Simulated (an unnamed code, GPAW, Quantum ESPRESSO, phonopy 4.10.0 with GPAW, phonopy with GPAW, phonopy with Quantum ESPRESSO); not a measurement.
# SrTa (Pm-3m): frozen phonons in the unit cell, part 2 of 2

Is this structure of SrTa (Pm-3m) stable at the zone centre, and do the programs agree?

Quantum ESPRESSO 7.5; DFT PBE, scalar-relativistic, plane waves, JTH PAW pseudopotentials (first level; the others are named where they enter).

So far. Step 5 (From forces to phonons, Quantum ESPRESSO PBE (own cell)): The lowest optical mode at Γ lies at 144 cm⁻¹. Step 6 (Displaced cells, GPAW PBE): The largest force component is 0.046 eV/Å.

The structure was built from a prototype and need not be the compound's stable phase.

### Step 7. Force constants by phonopy, GPAW PBE

Level of this step: DFT PBE, scalar-relativistic, plane waves, GPAW PAW setups (phonopy 4.10.0 with GPAW).

Contents of phonons.py:

```python
import numpy as np
import phonopy

ph = phonopy.load('phonopy_disp.yaml', produce_fc=False, is_nac=False)
f = np.load('forces.npy')
ph.forces = f - f.mean(axis=1, keepdims=True)
ph.produce_force_constants()
ph.symmetrize_force_constants()
ph.run_qpoints([[0, 0, 0]])
print('THz', np.round(ph.qpoints.frequencies[0], 3))
ph.set_irreps([0, 0, 0], degeneracy_tolerance=0.05)
ph.show_irreps()
```

The run is started by

```
$ python phonons.py
```

Output:

```text
THz [-0.    -0.     0.     4.369  4.369  4.369]

-------------------------------
  Irreducible representations
-------------------------------
q-point: [0. 0. 0.]
Point group: m-3m
Point group at q-point: m-3m

Original rotation matrices:

     1         2         3         4         5         6
 --------  --------  --------  --------  --------  --------
  1  0  0  -1  0  0   0 -1  0   0  1  0  -1  0  0   1  0  0
  0  1  0   0 -1  0   1  0  0  -1  0  0   0 -1  0   0  1  0
  0  0  1   0  0 -1   0  0  1   0  0 -1   0  0  1   0  0 -1

     7         8         9        10        11        12
 --------  --------  --------  --------  --------  --------
  0  1  0   0 -1  0   1  0  0  -1  0  0   0 -1  0   0  1  0
 -1  0  0   1  0  0   0 -1  0   0  1  0  -1  0  0   1  0  0
  0  0  1   0  0 -1   0  0 -1   0  0  1   0  0 -1   0  0  1

    13        14        15        16        17        18
 --------  --------  --------  --------  --------  --------
 -1  0  0   1  0  0   0  1  0   0 -1  0   0  0  1   0  0 -1
  0  1  0   0 -1  0   1  0  0  -1  0  0   1  0  0  -1  0  0
  0  0 -1   0  0  1   0  0 -1   0  0  1   0  1  0   0 -1  0

    19        20        21        22        23        24
 --------  --------  --------  --------  --------  --------
  0  0  1   0  0 -1   0  0  1   0  0 -1   0  0  1   0  0 -1
  0 -1  0   0  1  0  -1  0  0   1  0  0   0  1  0   0 -1  0
  1  0  0  -1  0  0   0 -1  0   0  1  0  -1  0  0   1  0  0

    25        26        27        28        29        30
 --------  --------  --------  --------  --------  --------
  0  0 -1   0  0  1   0  0 -1   0  0  1   0  0 -1   0  0  1
  1  0  0  -1  0  0   0 -1  0   0  1  0  -1  0  0   1  0  0
  0 -1  0   0  1  0  -1  0  0   1  0  0   0  1  0   0 -1  0

    31        32        33        34        35        36
 --------  --------  --------  --------  --------  --------
  0  0 -1   0  0  1   0  1  0   0 -1  0   1  0  0  -1  0  0
[...]
37        38        39        40        41        42
 --------  --------  --------  --------  --------  --------
[...]
43        44        45        46        47        48
 --------  --------  --------  --------  --------  --------
[...]
Transformation matrix:

 1.000  0.000  0.000
 0.000  1.000  0.000
 0.000  0.000  1.000

Rotation matrices after transformation matrix:

     E         i        C4        S4       C4^2       sgh
 --------  --------  --------  --------  --------  --------
[...]
C4        S4       C4^2       sgh       C2        sgd
 --------  --------  --------  --------  --------  --------
[...]
C4^2       sgh       C2        sgd       C3        S6
 --------  --------  --------  --------  --------  --------
[...]
C2        sgd       C3        S6        C4        S4
 --------  --------  --------  --------  --------  --------
[...]
C3        S6        C2        sgd       C3        S6
 --------  --------  --------  --------  --------  --------
[...]
C4        S4        C3        S6        C4        S4
 --------  --------  --------  --------  --------  --------
[...]
0  1  0   0 -1  0   0  0  1   0  0 -1   0  0  1   0  0 -1
  1  0  0  -1  0  0   1  0  0  -1  0  0   0 -1  0   0  1  0

    C3        S6        C2        sgd       C3        S6
 --------  --------  --------  --------  --------  --------
  0 -1  0   0  1  0  -1  0  0   1  0  0   0 -1  0   0  1  0
  0  0  1   0  0 -1   0  0  1   0  0 -1   0  0 -1   0  0  1
 -1  0  0   1  0  0   0  1  0   0 -1  0   1  0  0  -1  0  0

    C2        sgd       C3        S6        C4        S4
 --------  --------  --------  --------  --------  --------
 -1  0  0   1  0  0   0  1  0   0 -1  0   1  0  0  -1  0  0
  0  0 -1   0  0  1   0  0 -1   0  0  1   0  0 -1   0  0  1
  0 -1  0   0  1  0  -1  0  0   1  0  0   0  1  0   0 -1  0

Character table:

  1 (  -0.000): T1u
    ( 3,   0.0) ( 3, 180.0) ( 1,   0.0) ( 1, 180.0) ( 1, 180.0) ( 1,   0.0)
    ( 1,   0.0) ( 1, 180.0) ( 1, 180.0) ( 1,   0.0) ( 1, 180.0) ( 1,   0.0)
    ( 1, 180.0) ( 1,   0.0) ( 1, 180.0) ( 1,   0.0) ( 0,   0.0) ( 0,   0.0)
    ( 1, 180.0) ( 1,   0.0) ( 0,   0.0) ( 0,   0.0) ( 1,   0.0) ( 1, 180.0)
    ( 0,   0.0) ( 0,   0.0) ( 1, 180.0) ( 1,   0.0) ( 0,   0.0) ( 0,   0.0)
    ( 1,   0.0) ( 1, 180.0) ( 0,   0.0) ( 0,   0.0) ( 1,   0.0) ( 1, 180.0)
    ( 0,   0.0) ( 0,   0.0) ( 1, 180.0) ( 1,   0.0) ( 0,   0.0) ( 0,   0.0)
    ( 1, 180.0) ( 1,   0.0) ( 0,   0.0) ( 0,   0.0) ( 1,   0.0) ( 1, 180.0)

  4 (   4.369): T1u
    ( 3,   0.0) ( 3, 180.0) ( 1,   0.0) ( 1, 180.0) ( 1, 180.0) ( 1,   0.0)
    ( 1,   0.0) ( 1, 180.0) ( 1, 180.0) ( 1,   0.0) ( 1, 180.0) ( 1,   0.0)
    ( 1, 180.0) ( 1,   0.0) ( 1, 180.0) ( 1,   0.0) ( 0,   0.0) ( 0,   0.0)
    ( 1, 180.0) ( 1,   0.0) ( 0,   0.0) ( 0,   0.0) ( 1,   0.0) ( 1, 180.0)
    ( 0,   0.0) ( 0,   0.0) ( 1, 180.0) ( 1,   0.0) ( 0,   0.0) ( 0,   0.0)
    ( 1,   0.0) ( 1, 180.0) ( 0,   0.0) ( 0,   0.0) ( 1,   0.0) ( 1, 180.0)
    ( 0,   0.0) ( 0,   0.0) ( 1, 180.0) ( 1,   0.0) ( 0,   0.0) ( 0,   0.0)
    ( 1, 180.0) ( 1,   0.0) ( 0,   0.0) ( 0,   0.0) ( 1,   0.0) ( 1, 180.0)
```

Worked out from the results:

```yaml
highest_optical_zone_centre_mode_no_lo_to_term: 145.7 cm⁻¹
lowest_optical_zone_centre_mode: 145.7 cm⁻¹
```

No LO-TO term; unit eigenvectors of the mass-weighted matrix. The modes at Γ (shares of kinetic energy by element, %):

```
mode  frequency (cm⁻¹)  symmetry  Sr %  Ta %
   1               0.0       T1u    33    67
   2               0.0       T1u    33    67
   3               0.0       T1u    33    67
   4             145.7       T1u    67    33
   5             145.7       T1u    67    33
   6             145.7       T1u    67    33
```

The highest optical mode goes from 143.8 cm⁻¹ in the first level to 145.7 cm⁻¹ in the same cell.

### Step 8. The two compared: Quantum ESPRESSO PBE JTH PAW 40 (own cell) and GPAW PBE 500

Modes are matched by rank at each shared wavevector, so modes of unlike symmetry can be paired where their order differs.

Numbers from this step:

- root-mean-square difference: 1.94 cm⁻¹
- largest difference: 1.94 cm⁻¹

Mode numbers are those of the first run; the acoustic modes at Γ are left out. Frequencies side by side, by row:

```
q (reciprocal lattice)  mode  Quantum ESPRESSO PBE JTH PAW 40 (own cell) (cm⁻¹)  GPAW PBE 500 (cm⁻¹)
                 0 0 0     4                                              143.8                145.7
                 0 0 0     5                                              143.8                145.7
                 0 0 0     6                                              143.8                145.7
```

The largest difference on the solved modes is 1.94 cm⁻¹, 1.3 % of the first level's highest frequency.

### Step 9. Forces on displaced atoms, GPAW PBE szp(dzp)

Atomic orbitals (szp(dzp)) on a grid make a smaller and less complete basis than plane waves.

This step: DFT PBE, scalar-relativistic, numerical atomic orbitals (szp(dzp)), GPAW PAW setups (GPAW 26.7.0).

Contents of forces.py:

```python
import os
import numpy as np
from ase.io import read, write
from gpaw import GPAW, FermiDirac
from glob import glob
from ase.parallel import parprint, world

def calculator(label):
    return GPAW(mode='lcao', basis='szp(dzp)', h=0.14, xc='PBE', kpts={'size': (12, 12, 12), 'gamma': True},
                occupations=FermiDirac(0.1), convergence={'density': 1e-7}, maxiter=200, txt=label + '.txt')

forces = []
for name in sorted(glob('POSCAR-*')):
    atoms = read(name, format='vasp')
    atoms.calc = calculator(name.replace('POSCAR', 'disp'))
    forces.append(atoms.get_forces())
    parprint(name, 'energy', round(atoms.get_potential_energy(), 6), 'eV  largest force', round(float(abs(forces[-1]).max()), 5), 'eV/A', flush=True)
if world.rank == 0:
    np.save('forces.npy', np.array(forces))
```

Contents of POSCAR:

```
Sr Ta
 1.0000000000000000
     3.8175564000000008    0.0000000000000000    0.0000000000000000
     0.0000000000000000    3.8175564000000008    0.0000000000000000
     0.0000000000000000    0.0000000000000000    3.8175564000000008
 Sr  Ta 
   1   1
Direct
  0.0000000000000000  0.0000000000000000  0.0000000000000000
  0.5000000000000000  0.5000000000000000  0.5000000000000000
```

Contents of displace.py:

```python
import phonopy
from phonopy.interface.calculator import read_crystal_structure, write_supercells_with_displacements

cell, info = read_crystal_structure('POSCAR', interface_mode='vasp')
ph = phonopy.Phonopy(cell, supercell_matrix=[1, 1, 1], primitive_matrix='P')
ph.generate_displacements(distance=0.01)
write_supercells_with_displacements('vasp', ph.supercell, ph.supercells_with_displacements)
ph.save('phonopy_disp.yaml')
print(len(ph.supercells_with_displacements), 'displaced supercells of', len(ph.supercell), 'atoms')
```

The run is started by

```
$ python displace.py
$ mpirun -n 4 gpaw python forces.py
```

Output:

```text
POSCAR-001 energy -7.644558 eV  largest force 0.05091 eV/A
```

The run was cut off at its time limit.

The time allotted to this level ran out, so this level gives no phonons.

### Step 10. All levels side by side

Results are set side by side.

Optical modes at the zone centre, no LO-TO term. Levels:

```
                                     level  volume (Å³/atom)  highest (cm⁻¹)  median (cm⁻¹)  lowest optical (cm⁻¹)  imaginary modes
Quantum ESPRESSO PBE JTH PAW 40 (own cell)             27.82           143.8          143.8                  143.8                0
                              GPAW PBE 500             27.82           145.7          145.7                  145.7                0
```

The highest mode spans 143.8 to 145.7 cm⁻¹ over the rows.

### Step 11. Results

```json
{"space group after relaxation": "Pm-3m", "highest and lowest optical mode, Quantum ESPRESSO PBE JTH PAW 40 (own cell)": "144 and 144 cm⁻¹", "highest and lowest optical mode, GPAW PBE 500": "146 and 146 cm⁻¹", "highest optical zone-centre mode (no LO-TO term) (first level)": "143.8 cm⁻¹"}
```

**Reading.** With Quantum ESPRESSO PBE the optical modes of SrTa at the zone centre lie at 144 cm⁻¹, so it is stable at Γ. In the first level's cell, GPAW PBE 500 misses Quantum ESPRESSO PBE JTH PAW 40 by 1.3 % of its highest frequency (root mean square). The levels ran on unlike k meshes (10×10×10 and 12×12×12), which enters the differences in a metal. Where modes are paired by rank, a crossing of modes can hide larger changes than these shares show. No phonons were obtained from GPAW PBE szp(dzp). No row of the table has an imaginary mode at the zone centre; other wavevectors were not solved. These are harmonic frequencies at zero temperature: anharmonic shifts and linewidths and thermal expansion are left out. Spin-orbit coupling is left out, which can matter for the heavy elements here. In a metal the frequencies hang on the k mesh and the smearing, most of all near Kohn anomalies. The runs are without spin polarisation, although the cell has an odd electron count or an open d or f shell, so a magnetic state was not tested. The structure is a hypothetical one, built on a prototype. The electrons are smeared by 0.1 eV in the forces, which acts like an electron temperature; in a metal or semimetal, modes can move by several per cent with it and with the k mesh.

[Host names and launcher messages were left out of these logs when they were recorded.]

[Logs are printed without paths, hosts, clocks, repeated set-up lines and the standing remarks that a program may print on its own settings, such as how far it seeks lower states.]

[Hosts, paths, dates, database ids (printed as entryN), source tags and the programs' standing remarks are cut or masked in the printed files.]
